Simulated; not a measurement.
# Simulated STM of Au(110)-(1x2)-Bi surface alloy, part 2 of 4

Wanted: filled- and empty-state images of Au(110)-(1x2)-Bi surface alloy.

Plane-wave DFT, LDA, built-in PAW (the session's first sound run).

So far, work function, upper face (eV): step 2 (relaxation) 4.38.

## (3) Images and spectra

This step: plane-wave DFT, LDA, built-in PAW; Tersoff-Hamann images.

In the Tersoff-Hamann model the current follows the density of the states between the Fermi level and the bias, at the tip's place. That density is a faint tail, so the mesh is dense, empty bands are added and converged tightly, and narrow windows give the spectrum.

Contents of input.yaml:

```yaml
crystal:
  lattice:
    - [8.16, 0.0, 0.0]
    - [0.0, 2.8849956672, 0.0]
    - [0.0, 0.0, 23.2619913345]
  atoms:
    - { symbol: Au, position: [0.0, 0.0, 0.365402939] }
    - { symbol: Au, position: [0.5, 0.0, 0.365402939] }
    - { symbol: Au, position: [0.25, 0.5, 0.427413874] }
    - { symbol: Au, position: [0.75, 0.5, 0.427413874] }
    - { symbol: Au, position: [0.0, 0.0, 0.4856631451] }
    - { symbol: Au, position: [0.5, 0.0, 0.489604018] }
    - { symbol: Au, position: [0.2496054427, 0.5, 0.5518457372] }
    - { symbol: Au, position: [0.7503945573, 0.5, 0.5518457372] }
    - { symbol: Au, position: [0.0, 0.0, 0.6049325571] }
    - { symbol: Bi, position: [0.5, 0.0, 0.6196557633] }
kpoints:
  mp_grid: { grid: [8, 20, 1] }
hamiltonian:
  xc: lda
scf:
  occupations: { method: fermi_dirac, width: 0.05 }
  convergence: { dr2_threshold: 1.0e-09 }
  n_extra_bands: 22
efield:
  axis: 3
  dipole_correction: true
  ramp_position: 0.97
  ramp_width: 0.06
output:
  band_densities:
    - { e_range: [-0.1, 0] }
    - { e_range: [-0.5, 0] }
    - { e_range: [-1.0, 0] }
    - { e_range: [0, 0.1] }
    - { e_range: [0, 0.5] }
    - { e_range: [0, 1.0] }
    - { e_range: [-2.0, -1.8] }
    - { e_range: [-1.8, -1.6] }
    - { e_range: [-1.6, -1.4] }
    - { e_range: [-1.4, -1.2] }
    - { e_range: [-1.2, -1.0] }
    - { e_range: [-1.0, -0.8] }
    - { e_range: [-0.8, -0.6] }
    - { e_range: [-0.6, -0.4] }
    - { e_range: [-0.4, -0.2] }
    - { e_range: [-0.2, 0.0] }
    - { e_range: [0.0, 0.2] }
    - { e_range: [0.2, 0.4] }
    - { e_range: [0.4, 0.6] }
    - { e_range: [0.6, 0.8] }
    - { e_range: [0.8, 1.0] }
    - { e_range: [1.0, 1.2] }
    - { e_range: [1.2, 1.4] }
    - { e_range: [1.4, 1.6] }
    - { e_range: [1.6, 1.8] }
    - { e_range: [1.8, 2.0] }
  band_residual_tolerance: 0.0001
  dos: { projected: true, e_range: [-5, 4] }
  write_potential: true
  write_density: true
  volumetric_format: npy
```

Started as:

```bash
$ dft run input.yaml --threads 4 --pin off --max-ram 6144MiB --backend cpu --events-out ev --progress --plain --runs-dir out
```

Numbers of over 12 decimals in the logs are rounded to 6 here.

What it wrote:

```text
[...]
Crystal: 10 atoms, lattice volume = 547.624 Å³
Basis set: ecut = 420 eV, 10711 PW (Γ)
Bands: 115, of which v1, the nominal top of the filled ones, is band 93 counted from 1 (92 counted from 0)
Symmetry: 4 space group operations
[...]
k-points: 55 of 160
[...]
SCF iter   1: F=—  HF=-127866.722012 eV  |F-HF|=—  |Δ(HF+E_count)|=         —  Δρ=4.89e-3  dr2=4.19e-1  ethr=1.77e-3  p=0.068 e·Å  D=2.23e-2 V/Å  ΔV_dip=-0.52 eV  dr2_dipole=1.27e-1  V_vac-E_F(+/−)=4.42/4.94 eV  ⟨swp⟩=8.4  Hψ=29430  notcnv=0  defer=435
[...]
SCF iter  10: F=-127866.678711 eV  HF=-127866.678711 eV  |F-HF|=1.46e-9  |Δ(HF+E_count)|=   1.05e-8  Δρ=1.91e-7  dr2=3.00e-10  ethr=1.00e-12  p=0.136 e·Å  D=4.51e-2 V/Å  ΔV_dip=-1.05 eV  dr2_dipole=2.79e-12  V_vac-E_F(+/−)=4.35/5.40 eV  ⟨swp⟩=23.5  Hψ=30476  notcnv=0
SCF 1 converged in 10 iterations: F = -127866.678711 eV  dr2 = 3.00e-10
[...]
SCF converged after 10 iterations
Free energy (F): -127866.678711 eV
[...]
Internal energy: -127866.649398 eV  (E = F + TS)
E sigma→0 (E₀):  -127866.664055 eV
Entropy (-TS):   -0.029313 eV (-2.931 meV/atom)
Fermi energy:    3.050049 eV
Dipole field:    D = 0.045086 V/Å  (p = 0.136446 e·Å, saw-weighted, corrected)
Work function:   Φ+ = 4.3520 eV   Φ− = 5.4008 eV
[...]
--- Band table (eV; the first three rows and the last of 55) ---
  k-point 0: bands = [... 89 lower, 1.1732, 1.1883, 1.3393, 1.4708, 1.9620, 2.5177, 3.5515, 4.0770, ... 18 higher]
  k-point 1: bands = [... 89 lower, 1.1617, 1.3568, 1.3890, 1.4196, 2.0069, 2.7387, 3.5947, 4.1444, ... 18 higher]
  k-point 2: bands = [... 89 lower, 1.1742, 1.2546, 1.5947, 1.6841, 2.1384, 3.1964, 3.7134, 4.3352, ... 18 higher]
  k-point 54: bands = [... 89 lower, 3.0866, 3.0868, 3.3694, 4.2491, 4.2654, 4.2755, 5.3525, 5.9990, ... 18 higher]
--- Band densities, each state counted as filled ---
  window                                       electrons  max residual (eV)  cut levels
  e_range: [-0.1, 0]                            0.412500             3.2e-6           0
  e_range: [-0.5, 0]                            1.750000             3.2e-6           0
  e_range: [-1, 0]                              3.637500             3.2e-6           0
  e_range: [0, 0.1]                             0.375000             1.6e-5           0
  e_range: [0, 0.5]                             1.437500             3.6e-5           0
  e_range: [0, 1]                               3.362500             3.6e-5           0
  e_range: [-2, -1.8]                           4.500000             2.5e-6           0
  e_range: [-1.8, -1.6]                         2.875000             2.6e-6           0
  e_range: [-1.6, -1.4]                         1.062500             2.5e-6           0
  e_range: [-1.4, -1.2]                         0.737500             2.6e-6           0
  e_range: [-1.2, -1]                           0.787500             2.5e-6           0
  e_range: [-1, -0.8]                           0.900000             2.5e-6           0
  e_range: [-0.8, -0.6]                         0.750000             2.5e-6           0
  e_range: [-0.6, -0.4]                         0.537500             2.2e-6           0
  e_range: [-0.4, -0.2]                         0.825000             2.6e-6           0
  e_range: [-0.2, 0]                            0.625000             3.2e-6           0
  e_range: [0, 0.2]                             0.700000             1.6e-5           0
  e_range: [0.2, 0.4]                           0.475000             3.6e-5           0
  e_range: [0.4, 0.6]                           0.675000             2.9e-5           0
  e_range: [0.6, 0.8]                           0.837500             3.1e-5           0
  e_range: [0.8, 1]                             0.675000             2.8e-5           0
  e_range: [1, 1.2]                             0.712500             2.9e-5           0
  e_range: [1.2, 1.4]                           0.950000             3.2e-5           0
  e_range: [1.4, 1.6]                           0.887500             2.4e-5           0
  e_range: [1.6, 1.8]                           0.450000             2.2e-5           0
  e_range: [1.8, 2]                             0.787500             3.1e-5           0
```

Run time: 2.7 min. Hardware: 4 threads of Arm Neoverse V1, shared host; peak memory 3.8 GiB; 11 min of CPU time.

Numbers from this step:

```
energy at zero smearing        : -127866.6641 eV
work function, upper face      : 4.352 eV
work function, lower face      : 5.401 eV
dipole along the normal        : 0.1364 e·Å
decay constant at -0.1 V       : 1.291 Å⁻¹
decay constant at -0.5 V       : 1.192 Å⁻¹
decay constant at -1 V         : 1.215 Å⁻¹
decay constant at +0.1 V       : 1.090 Å⁻¹
decay constant at +0.5 V       : 1.095 Å⁻¹
decay constant at +1 V         : 1.050 Å⁻¹
step between the vacuum levels : -1.049 eV
```

Tip height over the top atom over a1 and a2. Constant current at the density 3.546e-05 e/Å^3, sample bias +0.1 V.

Values in Å, 12 rows by 16 columns, each cell a mean:
```
2.47 2.46 2.48 2.61 2.86 3.11 3.29 3.40 3.42 3.36 3.22 3.00 2.73 2.53 2.46 2.46
2.47 2.46 2.47 2.60 2.84 3.09 3.28 3.39 3.41 3.35 3.20 2.98 2.72 2.52 2.46 2.46
2.47 2.46 2.47 2.59 2.82 3.07 3.26 3.36 3.39 3.33 3.18 2.96 2.70 2.51 2.45 2.46
2.47 2.46 2.46 2.57 2.80 3.04 3.23 3.34 3.36 3.30 3.15 2.93 2.68 2.50 2.45 2.47
2.47 2.46 2.45 2.56 2.78 3.02 3.21 3.32 3.34 3.28 3.13 2.91 2.66 2.49 2.45 2.47
2.47 2.45 2.45 2.55 2.77 3.01 3.20 3.31 3.33 3.27 3.12 2.90 2.66 2.49 2.45 2.47
2.47 2.45 2.45 2.55 2.77 3.02 3.20 3.31 3.33 3.27 3.13 2.91 2.66 2.49 2.45 2.47
2.47 2.46 2.46 2.56 2.79 3.03 3.22 3.33 3.35 3.29 3.14 2.92 2.67 2.50 2.45 2.47
2.47 2.46 2.46 2.58 2.81 3.06 3.25 3.35 3.38 3.31 3.17 2.95 2.69 2.51 2.45 2.47
2.47 2.46 2.47 2.60 2.84 3.09 3.27 3.38 3.40 3.34 3.20 2.98 2.72 2.52 2.46 2.46
2.47 2.46 2.48 2.61 2.85 3.10 3.29 3.40 3.42 3.36 3.21 2.99 2.73 2.53 2.46 2.46
2.47 2.46 2.48 2.61 2.86 3.11 3.30 3.40 3.43 3.36 3.22 3.00 2.74 2.53 2.46 2.46
```
Columns: a1 from 0 to 0.967; rows upwards: a2 from 0 to 0.95.

Tip height over the top atom over a1 and a2. Constant current at the density 1.430e-04 e/Å^3, sample bias +0.5 V.

Ten even steps from '_' (2.52 Å) to '@' (3.40 Å):
```
....________..::--++**##%%@@@@@@@@@@%%##**++--::..________..
....________..::--++**##%%@@@@@@@@@@%%##**++--::..________..
....________..::--++**##%%@@@@@@@@@@%%##**++--::..________..
____________..::--++**##%%@@@@@@@@@@%%##**++--::..__________
______________::--++**##%%@@@@@@@@@@%%##**++--::____________
______________::--==**##%%@@@@@@@@@@%%##**==--::____________
______________..--==**##%%%%@@@@@@%%%%##**==--..____________
______________..--==**##%%%%@@@@@@%%%%##**==--..____________
______________..--==**##%%%%@@@@@@%%%%##**==--..____________
______________..--==**##%%%%@@@@@@%%%%##**==--..____________
______________..--==**##%%%%@@@@@@%%%%##**==--..____________
______________..--==**##%%%%@@@@@@%%%%##**==--..____________
______________..--==**##%%%%@@@@@@%%%%##**==--..____________
______________::--==**##%%@@@@@@@@@@%%##**==--::____________
______________::--++**##%%@@@@@@@@@@%%##**++--::____________
____________..::--++**##%%@@@@@@@@@@%%##**++--::..__________
....________..::--++**##%%@@@@@@@@@@%%##**++--::..________..
....________..::--++**##%%@@@@@@@@@@%%##**++--::..________..
....________..::--++**##%%@@@@@@@@@@%%##**++--::..________..
....________..::--++**##%%@@@@@@@@@@%%##**++--::..________..
```
Columns: a1 from 0 to 0.967; rows upwards: a2 from 0 to 0.95.

Tip height over the top atom over a1 and a2. Constant current at the density 1.801e-06 e/Å^3, sample bias +0.5 V.

Ten even steps from '_' (4.58 Å) to '@' (5.27 Å):
```
________..::--==++**##%%@@@@@@@@@@@@@@%%##**++==--::..______
________..::--==++**##%%@@@@@@@@@@@@@@%%##**++==--::..______
________..::--==++**##%%@@@@@@@@@@@@@@%%##**++==--::..______
________..::--==++**##%%@@@@@@@@@@@@@@%%##**++==--::..______
________..::--==++**##%%@@@@@@@@@@@@@@%%##**++==--::..______
________..::--==++**##%%@@@@@@@@@@@@@@%%##**++==--::..______
________..::--==++**##%%@@@@@@@@@@@@@@%%##**++==--::..______
________..::--==++**##%%@@@@@@@@@@@@@@%%##**++==--::..______
________..::--==++**##%%@@@@@@@@@@@@@@%%##**++==--::..______
________..::--==++**##%%@@@@@@@@@@@@@@%%##**++==--::..______
________..::--==++**##%%@@@@@@@@@@@@@@%%##**++==--::..______
________..::--==++**##%%@@@@@@@@@@@@@@%%##**++==--::..______
________..::--==++**##%%@@@@@@@@@@@@@@%%##**++==--::..______
________..::--==++**##%%@@@@@@@@@@@@@@%%##**++==--::..______
________..::--==++**##%%@@@@@@@@@@@@@@%%##**++==--::..______
________..::--==++**##%%@@@@@@@@@@@@@@%%##**++==--::..______
________..::--==++**##%%@@@@@@@@@@@@@@%%##**++==--::..______
________..::--==++**##%%@@@@@@@@@@@@@@%%##**++==--::..______
________..::--==++**##%%@@@@@@@@@@@@@@%%##**++==--::..______
________..::--==++**##%%@@@@@@@@@@@@@@%%##**++==--::..______
```
Columns: a1 from 0 to 0.967; rows upwards: a2 from 0 to 0.95.

Tip height over the top atom over a1 and a2. Constant current at the density 6.481e-06 e/Å^3, sample bias +1 V.

Values in Å, 12 rows by 16 columns, each cell a mean:
```
4.77 4.78 4.81 4.88 4.97 5.07 5.15 5.20 5.21 5.18 5.12 5.03 4.93 4.84 4.79 4.77
4.77 4.78 4.81 4.88 4.97 5.07 5.15 5.20 5.21 5.18 5.12 5.02 4.92 4.84 4.79 4.77
4.77 4.78 4.81 4.87 4.97 5.07 5.15 5.20 5.21 5.18 5.11 5.02 4.92 4.84 4.79 4.77
4.77 4.78 4.81 4.87 4.97 5.07 5.15 5.20 5.21 5.18 5.11 5.02 4.92 4.84 4.79 4.77
4.77 4.78 4.81 4.87 4.96 5.06 5.14 5.19 5.21 5.18 5.11 5.02 4.92 4.84 4.79 4.77
4.77 4.77 4.81 4.87 4.96 5.06 5.14 5.19 5.20 5.17 5.11 5.02 4.92 4.84 4.79 4.77
4.77 4.78 4.81 4.87 4.96 5.06 5.14 5.19 5.20 5.18 5.11 5.02 4.92 4.84 4.79 4.77
4.77 4.78 4.81 4.87 4.97 5.06 5.15 5.20 5.21 5.18 5.11 5.02 4.92 4.84 4.79 4.77
4.77 4.78 4.81 4.87 4.97 5.07 5.15 5.20 5.21 5.18 5.11 5.02 4.92 4.84 4.79 4.77
4.77 4.78 4.81 4.88 4.97 5.07 5.15 5.20 5.21 5.18 5.12 5.02 4.92 4.84 4.79 4.77
4.77 4.78 4.81 4.88 4.97 5.07 5.15 5.20 5.21 5.18 5.12 5.02 4.92 4.84 4.79 4.77
4.77 4.78 4.81 4.88 4.97 5.07 5.15 5.20 5.21 5.18 5.12 5.03 4.93 4.84 4.79 4.77
```
Columns: a1 from 0 to 0.967; rows upwards: a2 from 0 to 0.95.

Density over a1 and a2. Constant height 5 Å over the top atom, sample bias -0.1 V.

Ten even steps from '0' (0.54 × 1e-7 e/Å³) to '9' (1.62 × 1e-7 e/Å³):
```
000000012346789998764321000000
000000012346789998764321000000
000000012345788988754321000000
000000012345678887654321000000
000000011235677877653211000000
000000001234567776543210000000
000000001234566666543210000000
000000001234456665443210000000
000000001123455655432110000000
000000001123455655432110000000
000000001123455655432110000000
000000001234456665443210000000
000000001234566666543210000000
000000001234567776543210000000
000000011235677877653211000000
000000012345678887654321000000
000000012345788988754321000000
000000012346789998764321000000
000000012346789998764321000000
000000012346789998764321000000
```
Columns: a1 from 0 to 0.967; rows upwards: a2 from 0 to 0.95.

Local density of states 4 A over the top atom against energy, zero at the Fermi level; values in e/(Å³ eV):

| energy (eV) | mean over the cell | over Bi (atom 10) | over Au (atom 9) |
| --- | --- | --- | --- |
| -1.90 | 5.2e-6 | 1.1e-5 | 2.3e-6 |
| -1.70 | 5.6e-6 | 9.5e-6 | 4.4e-6 |
| -1.50 | 5.3e-6 | 7.8e-6 | 4.6e-6 |
| -1.30 | 8.3e-6 | 6.7e-6 | 1.1e-5 |
| -1.10 | 1.4e-5 | 2.3e-5 | 1.7e-5 |
| -0.90 | 2.0e-5 | 4.9e-5 | 1.1e-5 |
| -0.70 | 1.8e-5 | 4.4e-5 | 5.7e-6 |
| -0.50 | 1.1e-5 | 2.6e-5 | 7.1e-6 |
| -0.30 | 2.8e-5 | 6.4e-5 | 8.3e-6 |
| -0.10 | 9.6e-6 | 2.5e-5 | 6.8e-6 |
| -0.05 | 1.1e-5 | 2.7e-5 | 8.0e-6 |
| 0.05 | 4.1e-5 | 9.1e-5 | 1.6e-5 |
| 0.10 | 3.2e-5 | 7.1e-5 | 1.1e-5 |
| 0.30 | 2.8e-5 | 6.2e-5 | 9.4e-6 |
| 0.50 | 4.4e-5 | 7.8e-5 | 2.9e-5 |
| 0.70 | 1.1e-4 | 2.0e-4 | 6.0e-5 |
| 0.90 | 5.8e-5 | 9.0e-5 | 5.1e-5 |
| 1.10 | 8.9e-5 | 1.4e-4 | 1.0e-4 |
| 1.30 | 8.7e-5 | 1.3e-4 | 9.5e-5 |
| 1.50 | 1.3e-4 | 2.5e-4 | 9.5e-5 |
| 1.70 | 4.8e-5 | 9.2e-5 | 2.3e-5 |
| 1.90 | 2.5e-4 | 4.5e-4 | 1.6e-4 |

States from 0 to 1 eV. The planar mean of the window's density by height over the top atom:

| height over the top atom (Å) | planar mean of the window's density (e/Å³) |
| --- | --- |
| 1.50 | 0.00676 |
| 1.75 | 0.00455 |
| 2.00 | 0.00296 |
| 2.25 | 0.00187 |
| 2.50 | 0.00116 |
| 2.75 | 7.1e-4 |
| 3.00 | 4.3e-4 |
| 3.25 | 2.6e-4 |
| 3.50 | 1.5e-4 |
| 3.75 | 9.2e-5 |
| 4.00 | 5.4e-5 |
| 4.25 | 3.2e-5 |
| 4.50 | 1.9e-5 |
| 4.75 | 1.1e-5 |
| 5.00 | 6.5e-6 |
| 5.25 | 3.8e-6 |
| 5.50 | 2.2e-6 |
| 5.75 | 1.3e-6 |
| 6.00 | 7.7e-7 |
| 6.25 | 4.5e-7 |
| 6.50 | 2.7e-7 |
| 6.75 | 1.6e-7 |
| 7.00 | 9.2e-8 |

Projected DOS per atom over height of the atomic layer and energy from the Fermi level. Layers: Au2 Au2 Au2 Au2 BiAu from below.

Ten even steps from '_' (0.09 states/eV) to '@' (3.49 states/eV), each cell a mean:
```
__________
__________
__________
________..
__________
__________
__________
________..
__________
__________
________..
________..
..______..
--::..__..
@@##++----
@@**====++
%%==++====
%%==++====
++--====--
##++**++==
**##**##--
==##==##::
```
Columns: height of the atomic layer (Å) from 8.5 to 14.2; rows upwards: energy from the Fermi level (eV) from -4.97 to 3.92.

Band density in the ca plane at fractional y = 0.000, with atoms of Au and Bi within 0.2 Å of it.

Ten steps, logarithmic in the rise over the least value, from '0' (0.00 × 1e-2 Å⁻³) to '9' (1.60 × 1e-2 Å⁻³), each cell a mean:
```
12456788743478987324788765421000000000000000
12356767533467675323566765321000000000000000
01245655433344344333445654321000000000000000
01123444334443333444444443210000000000000000
00122333345544334454443332210000000000000000
00112233345544334444443332211000000000000000
01123444344443334444444444321000000000000000
01235555434433344445555555432100000000000000
12356766543345455456665566643100000000000000
12456778644468787556754457653210000000000000
12456799644468998567746557754210000000000000
12456798644468997567745557753210000000000000
12356777643456666556664567653210000000000000
01345665433333344445565666542100000000000000
01234444444443334444455554431100000000000000
00122333345543334444444433211000000000000000
00112233345544334454433332210000000000000000
00123333344443333454444433210000000000000000
01234554333433333343345544210000000000000000
01346666433355454323456665321000000000000000
12356777643478886324687765421000000000000000
12456799743478986324689665421000000000000000
```
Columns run along c (16.0 Å, from fractional 0.27 to 0.96 of the cell), rows up along a (8.2 Å). Atoms in or near the plane, at fractional coordinates: Au at (0.37, 0.00), Au at (0.37, 0.50), Au at (0.49, 0.00), Au at (0.49, 0.50), Au at (0.60, 0.00), Bi at (0.62, 0.50).

Band density in the ca plane at fractional y = 0.000, with atoms of Au and Bi within 0.2 Å of it.

Values in units of 1e-2 Å⁻³, 12 rows by 16 columns, each cell a mean:
```
0.2 1.7 2.8 0.7 1.7 3.1 0.6 2.3 2.7 0.6 0.1 0.0 0.0 0.0 0.0 0.0
0.1 0.8 0.9 0.3 0.5 0.5 0.4 0.5 1.0 0.3 0.0 0.0 0.0 0.0 0.0 0.0
0.1 0.3 0.4 0.4 0.4 0.4 0.5 0.5 0.4 0.2 0.0 0.0 0.0 0.0 0.0 0.0
0.1 0.3 0.5 0.4 0.4 0.4 0.4 0.6 0.8 0.4 0.1 0.0 0.0 0.0 0.0 0.0
0.1 0.9 1.1 0.3 0.7 0.9 0.5 1.2 1.5 1.2 0.2 0.0 0.0 0.0 0.0 0.0
0.2 1.7 3.6 0.8 1.9 4.5 1.0 1.3 1.0 1.6 0.3 0.0 0.0 0.0 0.0 0.0
0.2 1.6 2.7 0.6 1.6 3.2 0.8 1.4 1.0 1.6 0.3 0.0 0.0 0.0 0.0 0.0
0.1 0.7 0.8 0.3 0.5 0.6 0.4 1.1 1.4 0.9 0.2 0.0 0.0 0.0 0.0 0.0
0.1 0.3 0.4 0.4 0.4 0.4 0.5 0.5 0.5 0.3 0.1 0.0 0.0 0.0 0.0 0.0
0.1 0.3 0.5 0.4 0.4 0.4 0.5 0.5 0.5 0.2 0.0 0.0 0.0 0.0 0.0 0.0
0.2 1.1 1.2 0.3 0.7 0.9 0.4 0.8 1.5 0.4 0.0 0.0 0.0 0.0 0.0 0.0
0.3 1.8 3.7 0.9 2.1 4.2 0.7 2.9 3.3 0.7 0.1 0.0 0.0 0.0 0.0 0.0
```
Columns run along c (16.0 Å, from fractional 0.27 to 0.96 of the cell), rows up along a (8.2 Å). Atoms in or near the plane, at fractional coordinates: Au at (0.37, 0.00), Au at (0.37, 0.50), Au at (0.49, 0.00), Au at (0.49, 0.50), Au at (0.60, 0.00), Bi at (0.62, 0.50).

(Continued in part 3 of 4.)

[Logs are printed without paths, hosts, clocks, repeated set-up lines and the standing remarks that a program may print on its own settings, such as how far it seeks lower states.]

[Hosts, paths, dates, database ids (printed as entryN), source tags and the programs' standing remarks are cut or masked in the printed files.]
